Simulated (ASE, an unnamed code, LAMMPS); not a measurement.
# A ladder of settings on Σ7 (132)[11-2] symmetric tilt boundary in AlFe (336 atoms)

Aim: see how far forces and energy of Σ7 (132)[11-2] symmetric tilt boundary in AlFe (336 atoms) move when the settings change, and what each change costs. A setting counts as converged where the r.m.s. difference of forces stays under 1 % of the r.m.s. force.

Main program and level: unnamed code; Kohn-Sham DFT, PBE, PAW (set soft_2), plane waves.

## (1) Starting point

The cell holds 336 atoms: 168 Fe and 168 Al. Cell: a = 7.126 Å, b = 13.331 Å, c = 42.514 Å, α = 90.0°, β = 90.0°, γ = 90.0°. It derives from AlFe (CsCl-type). CsCl-type AlFe (a = 2.909 Å); two grains mirrored in (132), tilt axis [11-2]; 1 x 1 boundary periods, 2 lattice periods a grain, two boundaries a cell, upper grain shifted by [0.5, 0.299] of the boundary cell and opened by 0.54 Å, no atom removed; annealed from 600 K for 5 ps and minimised with a classical potential (one cell length free). Regions: lower grain, 168 atoms (84 Fe and 84 Al); upper grain, 168 atoms (84 Fe and 84 Al).

Limits known from the start: The host structure and its lattice constant were typed by rule, without a check against the phase diagram.

## (2) Making the structure

A classical potential prepares the built cell, by minimisation and a short run of dynamics.

This step: classical potential: EAM (Mendelev, Srolovitz, Ackland and Han, J. Mater. Res. 20, 208 (2005)) (LAMMPS stable Jul 2025 - Update 4).

The input, in.lammps:

```
units metal
atom_style atomic
boundary p p p
atom_modify map array
read_data structure.data
pair_style eam/fs
pair_coeff * * AlFe_mm.eam.fs Al Fe
thermo_style custom step temp pe press lx ly lz fmax
thermo 200
timestep 0.001
velocity all create 600 10110 dist gaussian
fix md all nvt temp 600 10 0.1
run 5000
unfix md
min_style cg
minimize 0 1e-4 3000 30000
fix box all box/relax z 0.0 vmax 0.001
minimize 0 1e-4 3000 30000
unfix box
minimize 0 1e-4 2000 20000
write_data relaxed.data nocoeff
```

Command:

```console
$ lmp -in in.lammps -log log.lammps -screen none -nocite
```

Numbers of over 12 decimals in the logs are rounded to 6 here.

The program printed:

```text
LAMMPS (22 Jul 2025 - Update 4)
  336 atoms
   Step          Temp          PotEng         Press            Lx             Ly             Lz            Fmax     
         0   600           -1322.8968     -87677.488      7.1255657      13.330713      44.617925      0.8587556    
       200   396.31111     -1306.3972     -82380.645      7.1255657      13.330713      44.617925      2.3515215    
       400   547.63898     -1302.5406     -71650.957      7.1255657      13.330713      44.617925      2.9653368    
       600   579.65903     -1301.9527     -75655.764      7.1255657      13.330713      44.617925      2.7419564    
       800   489.46814     -1303.4678     -78356.793      7.1255657      13.330713      44.617925      1.9645015    
      1000   496.94806     -1303.7471     -79729.148      7.1255657      13.330713      44.617925      2.0403882    
      1200   502.11896     -1305.27       -79429.389      7.1255657      13.330713      44.617925      2.8924398    
      1400   420.15385     -1305.7181     -84030.002      7.1255657      13.330713      44.617925      3.0585873    
      1600   404.22517     -1307.6008     -81409.471      7.1255657      13.330713      44.617925      2.0665708    
      1800   388.35326     -1309.4852     -85861.052      7.1255657      13.330713      44.617925      1.9222773    
[... 2 lines left out ...]
[... 14 lines left out ...]
5000 steps with 336 atoms
[...]
  Iterations, force evaluations = 77 154
   Step          Temp          PotEng         Press            Lx             Ly             Lz            Fmax     
[... 5 lines left out ...]
      6000   29.951887     -1333.3199     -39190.398      7.1255657      13.330713      42.513662      1.5261512e-05
      6166   29.951887     -1333.3199     -39190.525      7.1255657      13.330713      42.513665      1.0615937e-05
1089 steps with 336 atoms
Minimization stats:
  Stopping criterion = force tolerance
  Energy initial, next-to-last, final = 
     -1326.73312763187  -1333.31988405829  -1333.31988405833
  Force two-norm initial, final = 265.54386 9.6588837e-05
  Force max component initial, final = 265.54386 6.1106353e-05
  Iterations, force evaluations = 1089 2127
   Step          Temp          PotEng         Press            Lx             Ly             Lz            Fmax     
      6166   29.951887     -1333.3199     -39190.525      7.1255657      13.330713      42.513665      1.0615937e-05
      6167   29.951887     -1333.3199     -39190.525      7.1255657      13.330713      42.513665      1.07194e-05  
1 steps with 336 atoms
Minimization stats:
  Stopping criterion = force tolerance
  Energy initial, next-to-last, final = 
     -1333.31988405833  -1333.31988405833  -1333.31988405856
  Force two-norm initial, final = 7.480252e-05 5.959292e-05
  Force max component initial, final = 1.0615937e-05 1.07194e-05
  Iterations, force evaluations = 1 2
```

Hardware: 1 thread of Intel Xeon at 2.80GHz (Skylake/Cascade Lake), shared host.

## (3) Plane-wave single point

The first run fixes the reference, at a cutoff of 420 eV.

The input, input.yaml:

```yaml
crystal:
  lattice:
    - [7.12557, 0.0, 0.0]
    - [0.0, 13.33071, 0.0]
    - [0.0, 0.0, 42.51366]
  atoms:
    - { symbol: Fe, position: [0.11844, 0.81102, 0.03227], spin: 2.3 }
    - { symbol: Al, position: [0.10496, 0.74237, 0.09041] }
    - { symbol: Fe, position: [0.60187, 0.95539, 0.05769], spin: 2.3 }
    - { symbol: Al, position: [0.60216, 0.87701, 0.10987] }
    - { symbol: Fe, position: [0.2715, 0.90919, 0.09073], spin: 2.3 }
    - { symbol: Al, position: [0.26725, 0.83089, 0.14445] }
    - { symbol: Fe, position: [0.93303, 0.85134, 0.12848], spin: 2.3 }
    - { symbol: Al, position: [0.92941, 0.77819, 0.1809] }
    - { symbol: Fe, position: [0.09606, 0.94492, 0.18086], spin: 2.3 }
    - { symbol: Al, position: [0.09227, 0.8716, 0.23368] }
    - { symbol: Fe, position: [0.60636, 0.67155, 0.026], spin: 2.3 }
    - { symbol: Al, position: [0.60395, 0.58752, 0.07609] }
    - { symbol: Fe, position: [0.26854, 0.62206, 0.05769], spin: 2.3 }
    - { symbol: Al, position: [0.26883, 0.54368, 0.10987] }
    - { symbol: Fe, position: [0.93816, 0.57586, 0.09073], spin: 2.3 }
    - { symbol: Al, position: [0.93392, 0.49756, 0.14445] }
    - { symbol: Fe, position: [0.77108, 0.75267, 0.07583], spin: 2.3 }
    - { symbol: Al, position: [0.7655, 0.68486, 0.12841] }
    - { symbol: Fe, position: [0.43392, 0.71055, 0.11012], spin: 2.3 }
    - { symbol: Al, position: [0.43054, 0.63745, 0.16302] }
    - { symbol: Fe, position: [0.10051, 0.66419, 0.14434], spin: 2.3 }
    - { symbol: Al, position: [0.09559, 0.58919, 0.19788] }
    - { symbol: Fe, position: [0.59727, 0.80424, 0.16297], spin: 2.3 }
    - { symbol: Al, position: [0.59377, 0.73022, 0.2158] }
    - { symbol: Fe, position: [0.26231, 0.75584, 0.1979], spin: 2.3 }
    - { symbol: Al, position: [0.25797, 0.68104, 0.25107] }
    - { symbol: Fe, position: [0.92563, 0.70491, 0.23369], spin: 2.3 }
    - { symbol: Al, position: [0.92182, 0.63097, 0.28659] }
    - { symbol: Fe, position: [0.76039, 0.89688, 0.21582], spin: 2.3 }
    - { symbol: Al, position: [0.75669, 0.82334, 0.26864] }
    - { symbol: Fe, position: [0.42461, 0.8477, 0.25106], spin: 2.3 }
    - { symbol: Al, position: [0.42032, 0.7732, 0.30421] }
    [... 298 atom lines left out ...]
    - { symbol: Fe, position: [0.22872, 0.38977, 0.59073], spin: 2.3 }
    - { symbol: Al, position: [0.21743, 0.32164, 0.53305] }
    - { symbol: Fe, position: [0.89834, 0.34357, 0.55769], spin: 2.3 }
    - { symbol: Al, position: [0.94492, 0.32223, 0.00028] }
    - { symbol: Fe, position: [0.38177, 0.48794, 0.53227], spin: 2.3 }
    - { symbol: Al, position: [0.41046, 0.42049, 0.97694] }
magnetization:
  spin_polarized: true
kpoints:
  mp_grid: { grid: [3, 2, 1] }
hamiltonian:
  xc: pbe
scf:
  occupations: { method: fermi_dirac, width: 0.1 }
output:
  forces: true
  stress: true
  populations: true
  dos:
    method: { smearing: { sigma: 0.08 } }
    de: 0.1
    projected: { site_lists: { Al: [Al], Fe: [Fe] } }
  eigenvalues: true
  write_density: true
  write_potential: true
  volumetric_format: npy
  elf: true
```

Command:

```console
$ dft run input.yaml --threads 32 --pin off --max-ram 143360MiB --backend cuda --events-out ev --progress --plain --runs-dir out
```

The program printed:

```text
Warning: the atoms were moved onto the symmetric positions of the space group found under crystal.symmetry.tolerance 1.0e-5 (fractional; no operation is sought that the atoms, as they stand in a round, miss by more than twice it, and no atom is moved by as much as it), and the run uses the moved positions. [...]
Engine: dft, aarch64-unknown-linux-gnu
Pseudopotentials: kind: paw
Pseudopotential: Fe, paw, valence charge 16, recommended cutoff 420 eV (normal), Fe.paw
Pseudopotential: Al, paw, valence charge 3, recommended cutoff 420 eV (normal), Al.paw
[... 5 lines on functional and potentials left out ...]
GPU FFT provider: cuFFT
GPU libraries: cuBLAS 13.8.1, cuFFT 12.4.0, cuSOLVER 12.3.2
GPU matrix products: emulated (plane waves: as basis.precision tells), large ones in fixed point in workspaces of 1.00 GiB
Crystal: 336 atoms, lattice volume = 4038.326 Å³
Basis set: ecut = 420 eV, 78917 PW (Γ), exchange–correlation on 96×180×576 points (8 copies of the dense FFT grid, shifted against one another)
Bands: 2148, of which v1, the nominal top of the filled ones, is band 1596 counted from 1 (1595 counted from 0)
Symmetry: 6 space group operations
Space group: P21 (ITA 4), of the structure as read, at distance tolerance 1.6e-4 Å
Magnetic group: BNS 4.7 (UNI 14), of the structure as read, at distance tolerance 1.6e-4 Å
k-points: 4 of 6
[... 5 lines on functional and potentials left out ...]
Initial density: superposition of atomic densities (chi_scale 0.1, normalization cell)
Starting moments: Σ|m| = 386.4 μB on 168 of 336 sites
Initial wavefunctions: pseudopotential atomic-orbital guess
GPU buffer pool allocated for 1244160 grid points (all kernels)
GPU transforms: local potential and band sums: pruned to the plane-wave sphere, on 48×90×288
Functional: x = pbe(κ = 0.804, μ = 0.219515), c = pbe(β = 0.066725)
SCF iter   1: F=—  HF=-843124.124831 eV  |F-HF|=—  |Δ(HF+E_count)|=         —  Δρ=7.12e-2 (↑4.17e-2 ↓7.12e-2)  dr2=5.78e2  dr2_m=9.31e1  M=248.625 μB ∫|m|=282.866 μB  β_m=0.30  ethr=3.10e-3  ⟨swp⟩=5.5  Hψ=66970  notcnv=0  defer=1174
preconditioner: auto → Kerker (q_TF=auto, 2.623 Å⁻¹)  [metal: Δε(μ)=0.003 eV  Ē_g=6.441 eV  σ=0.100 eV  W_gap=0.01  n_scr=1216 (ndim 8)  ℏωp=25.1 eV  f_vac=0.000  D(μ)=428.88/eV (n_scr^D=5708)]
spin=Collinear: Kerker preconditioning applied to the charge; magnetization (m = ρ↑ − ρ↓) channel mixes plain (no charge-response kernel on spin).
SCF iter   2: F=—  HF=-843138.372814 eV  |F-HF|=—  |Δ(HF+E_count)|=    1.42e1  Δρ=8.28e-2 (↑6.72e-2 ↓8.28e-2)  dr2=1.20e3  dr2_m=8.27e1  M=228.176 μB ∫|m|=263.962 μB  β_m=0.30  ethr=3.10e-3  ⟨swp⟩=2.1  Hψ=33171  notcnv=0  defer=2443
SCF iter   3: F=—  HF=-843127.398331 eV  |F-HF|=—  |Δ(HF+E_count)|=    1.10e1  Δρ=6.51e-2 (↑4.63e-2 ↓6.51e-2)  dr2=9.30e2  dr2_m=6.74e1  M=212.822 μB ∫|m|=253.870 μB  β_m=0.30  ethr=3.10e-3  ⟨swp⟩=3.4  Hψ=34442  notcnv=0  defer=2416
SCF iter   4: F=—  HF=-843118.193967 eV  |F-HF|=—  |Δ(HF+E_count)|=    9.20e0  Δρ=6.18e-2 (↑3.63e-2 ↓6.18e-2)  dr2=3.85e2  dr2_m=4.58e1  M=201.373 μB ∫|m|=243.052 μB  β_m=0.30  ethr=3.10e-3  ⟨swp⟩=2.4  Hψ=23122  notcnv=0  defer=2420
SCF iter   5: F=—  HF=-843125.332779 eV  |F-HF|=—  |Δ(HF+E_count)|=    7.14e0  Δρ=8.10e-2 (↑3.84e-2 ↓8.10e-2)  dr2=9.20e2  dr2_m=4.76e1  M=191.275 μB ∫|m|=232.288 μB  β_m=0.30  ethr=3.10e-3  ⟨swp⟩=3.9  Hψ=36753  notcnv=0  defer=2433
SCF iter   6: F=—  HF=-843111.408914 eV  |F-HF|=—  |Δ(HF+E_count)|=    1.39e1  Δρ=2.89e-2 (↑2.42e-2 ↓2.89e-2)  dr2=3.81e1  dr2_m=2.09e1  M=181.938 μB ∫|m|=223.408 μB  β_m=0.30  ethr=3.10e-3  ⟨swp⟩=2.9  Hψ=20465  notcnv=0  defer=2422
SCF iter   7: F=—  HF=-843112.642027 eV  |F-HF|=—  |Δ(HF+E_count)|=    1.23e0  Δρ=2.21e-2 (↑2.11e-2 ↓2.21e-2)  dr2=1.50e1  dr2_m=1.59e1  M=174.851 μB ∫|m|=215.291 μB  β_m=0.30  ethr=1.19e-3  ⟨swp⟩=2.2  Hψ=18215  notcnv=0  defer=2416
SCF iter   8: F=—  HF=-843113.656086 eV  |F-HF|=—  |Δ(HF+E_count)|=    1.01e0  Δρ=2.43e-2 (↑1.81e-2 ↓2.43e-2)  dr2=2.09e1  dr2_m=1.35e1  M=169.504 μB ∫|m|=208.574 μB  β_m=0.30  ethr=4.69e-4  ⟨swp⟩=2.0  Hψ=15764  notcnv=0  defer=2416
SCF iter   9: F=—  HF=-843114.550041 eV  |F-HF|=—  |Δ(HF+E_count)|=   8.94e-1  Δρ=2.11e-2 (↑1.50e-2 ↓2.11e-2)  dr2=2.04e1  dr2_m=1.08e1  M=164.428 μB ∫|m|=202.308 μB  β_m=0.30  ethr=4.69e-4  ⟨swp⟩=2.1  Hψ=16429  notcnv=0  defer=2411
SCF iter  10: F=—  HF=-843115.313036 eV  |F-HF|=—  |Δ(HF+E_count)|=   7.63e-1  Δρ=1.58e-2 (↑1.35e-2 ↓1.58e-2)  dr2=1.03e1  dr2_m=7.56e0  M=161.079 μB ∫|m|=197.245 μB  β_m=0.30  ethr=4.69e-4  ⟨swp⟩=2.0  Hψ=15785  notcnv=0  defer=2411
[...]
spin-set hold released at iteration 15 (site moments contracting): the magnetisation degrees of freedom join the quasi-Newton model from the next iteration; the mixer history was flushed
[...]
SCF iter  66: F=—  HF=-843117.971506 eV  |F-HF|=—  |Δ(HF+E_count)|=   3.42e-6  Δρ=3.46e-5 (↑1.45e-5 ↓3.46e-5)  dr2=1.36e-4  dr2_m=4.07e-6  M=135.862 μB ∫|m|=157.197 μB  β_m=0.34  ethr=2.07e-11  ⟨swp⟩=2.0  Hψ=28232  notcnv=0  defer=2437  recentre
SCF iter  67: F=—  HF=-843117.971503 eV  |F-HF|=—  |Δ(HF+E_count)|=   2.82e-6  Δρ=1.41e-5 (↑7.12e-6 ↓1.41e-5)  dr2=2.40e-5  dr2_m=6.18e-7  M=135.862 μB ∫|m|=157.197 μB  β_m=0.23  ethr=2.07e-11  ⟨swp⟩=2.0  Hψ=28322  notcnv=0  defer=2437
SCF iter  68: F=—  HF=-843117.971503 eV  |F-HF|=—  |Δ(HF+E_count)|=   1.18e-7  Δρ=1.23e-5 (↑5.70e-6 ↓1.23e-5)  dr2=1.73e-5  dr2_m=5.60e-7  M=135.862 μB ∫|m|=157.198 μB  β_m=0.16  ethr=2.07e-11  ⟨swp⟩=2.0  Hψ=27721  notcnv=0  defer=2437
SCF iter  69: F=—  HF=-843117.971502 eV  |F-HF|=—  |Δ(HF+E_count)|=   4.24e-7  Δρ=2.66e-6 (↑1.71e-6 ↓2.66e-6)  dr2=7.11e-7  dr2_m=1.15e-7  M=135.862 μB ∫|m|=157.198 μB  β_m=0.26  ethr=2.07e-11  ⟨swp⟩=2.0  Hψ=24558  notcnv=0  defer=2437
SCF iter  70: F=—  HF=-843117.971502 eV  |F-HF|=—  |Δ(HF+E_count)|=   1.64e-8  Δρ=2.76e-6 (↑1.57e-6 ↓2.76e-6)  dr2=8.98e-7  dr2_m=9.87e-8  M=135.862 μB ∫|m|=157.198 μB  β_m=0.44  ethr=2.07e-11  ⟨swp⟩=1.0  Hψ=14743  notcnv=0  defer=2437
SCF iter  71: F=—  HF=-843117.971502 eV  |F-HF|=—  |Δ(HF+E_count)|=   2.31e-7  Δρ=8.27e-6 (↑3.87e-6 ↓8.27e-6)  dr2=7.26e-6  dr2_m=2.63e-7  M=135.862 μB ∫|m|=157.198 μB  β_m=0.30  ethr=2.07e-11  ⟨swp⟩=2.0  Hψ=24487  notcnv=0  defer=2437  recentre
SCF iter  72: F=—  HF=-843117.971502 eV  |F-HF|=—  |Δ(HF+E_count)|=   7.60e-8  Δρ=6.15e-6 (↑2.97e-6 ↓6.15e-6)  dr2=4.07e-6  dr2_m=1.24e-7  M=135.862 μB ∫|m|=157.198 μB  β_m=0.20  ethr=2.07e-11  ⟨swp⟩=2.0  Hψ=26578  notcnv=0  defer=2437
SCF iter  73: F=—  HF=-843117.971502 eV  |F-HF|=—  |Δ(HF+E_count)|=   9.35e-8  Δρ=2.26e-6 (↑1.07e-6 ↓2.26e-6)  dr2=4.75e-7  dr2_m=3.22e-8  M=135.861 μB ∫|m|=157.197 μB  β_m=0.17  ethr=2.07e-11  ⟨swp⟩=2.0  Hψ=19633  notcnv=0  defer=2437
SCF iter  74: F=—  HF=-843117.971502 eV  |F-HF|=—  |Δ(HF+E_count)|=   4.89e-9  Δρ=1.55e-6 (↑1.03e-6 ↓1.55e-6)  dr2=2.67e-7  dr2_m=2.08e-8  M=135.862 μB ∫|m|=157.197 μB  β_m=0.15  ethr=1.49e-11  ⟨swp⟩=1.5  Hψ=15157  notcnv=0  defer=2437
SCF iter  75: F=-843117.971502 eV  HF=-843117.971502 eV  |F-HF|=2.18e-8  |Δ(HF+E_count)|=   5.70e-9  Δρ=8.59e-7 (↑6.69e-7 ↓8.59e-7)  dr2=2.65e-8  dr2_m=1.54e-8  M=135.861 μB ∫|m|=157.197 μB  ethr=3.13e-12  ⟨swp⟩=13.6  Hψ=114539  notcnv=0
SCF 1 converged in 75 iterations: F = -843117.971502 eV  dr2 = 2.65e-8
  greatest PAW one-centre occupation: 1.001 electrons in one spin orbital (limit 2), on the Fe atom at site 256 (counted from 0), in its partial waves of l = 1
some or all of what a close reads of its open shells is tried by no SCF: some or all of their fillings by name were not asked, since the model of its bands would take too long in so large a cell. Whether a lower state lies along it is not known (a run that goes on reads the state that it goes on from)
SCF converged after 75 iterations
Magnetization: 135.8614 μB (1663.9307 up, 1528.0693 down)
Absolute magnetization: 157.2067 μB (∫|ρ↑−ρ↓|, with the PAW one-centre terms)
Spin contamination: 3.9112 ħ² per cell (⟨S²⟩ above its minimum at these occupations)
Per-site moments (μB) at R_I (Å): [(1.715385, 1.016029), (-0.028417, 0.999064), (0.177499, 0.985479), (-0.026198, 1.011490), (0.681438, 0.997295), [...]
Free energy (F): -843117.971502 eV
Harris-Foulkes:  -843117.971502 eV  (|F-HF|=2.18e-8)
Internal energy: -843106.214515 eV  (E = F + TS)
E sigma→0 (E₀):  -843112.093009 eV
Entropy (-TS):   -11.756987 eV (-34.991 meV/atom)
Fermi energy:    13.981089 eV
--- Per-component energies (eV) ---
  E_band       = -42180.949839
  E_kinetic    = 64070.849444
  E_local      = -468331.740804  (includes V_loc(G=0)·N_el)
  E_nonlocal   = 38119.918628
  E_hartree    = 202848.115698
  E_xc         = -26846.776643
  E_vxc        = -30851.376167  (∫ρ·V_xc dr)
  E_paw        = -308069.139409  (= ΣΔE_a)
  E_vpaw       = -50884.977339  (= ΣTr[D̂ρ^β])
  E_aug_tail   = 0.138251  (compensation charges beyond the density's cutoff)
  E_ewald      = -344897.579678
  E_smearing   = -11.756987  (= −TS)
  E_closure    = -0.000000  (closes the sum)
  Σ components = -843117.971502   (vs F -843117.971502, Δ=0.00e0)
--- Forces (eV/Å), atoms counted from 1 ---
[... 336 lines of forces left out ...]
  max |Σ_I F_I| component: 1.48e-5 eV/Å
--- Stress (GPa, compression-positive) ---
       -1.420241      -0.608145       0.000000
       -0.608146      -0.877442      -0.000000
        0.000000      -0.000000       5.236421
  P = ⅓ Tr σ = 0.9796 GPa (9.796 kbar)
--- Band table (eV; the first three rows and the last of 8) ---
--- Löwdin populations: 336 sites ---
  site symbol       q [e]    m [muB]
[... 336 lines, one an atom, left out ...]
  spilling = 0.008372 (of n_electrons = 3192.000000)
```

The job ended after 2.4 min (1 × NVIDIA GB200 with 32 threads of Arm Neoverse V2, shared host; peak memory 15 GiB).

That memory is the host's. Forces of this run were stored rounded, and per-atom blocks of the log weren't kept.

The program notes that it cut back its plan to fit the GPU's memory, it cut back its work space to fit the memory limit and positions were snapped to a detected symmetry.

Numbers from this run:

```
free energy                             : -843117.9715 eV
free energy per atom                    : -2509.2797 eV/atom
SCF cycles                              : 75
pressure                                : 0.9796 GPa
r.m.s. force component                  : 0.1516 eV/Å
longest force                           : 0.6425 eV/Å
Fermi energy                            : 13.98 eV
levels partly filled by over 2 per cent : 1129
total moment                            : 135.9 μB
absolute moment                         : 157.2 μB
spilling of the projection              : 0.008372
```

The r.m.s. force component of 0.15 eV/Å and the pressure of 0.98 GPa set the scale for the differences below.

(Continued in part 2 of 2.)

[Logs are printed without paths, hosts, clocks, repeated set-up lines and the standing remarks that a program may print on its own settings, such as how far it seeks lower states.]

[Hosts, paths, dates, database ids (printed as entryN), source tags and the programs' standing remarks are cut or masked in the printed files.]
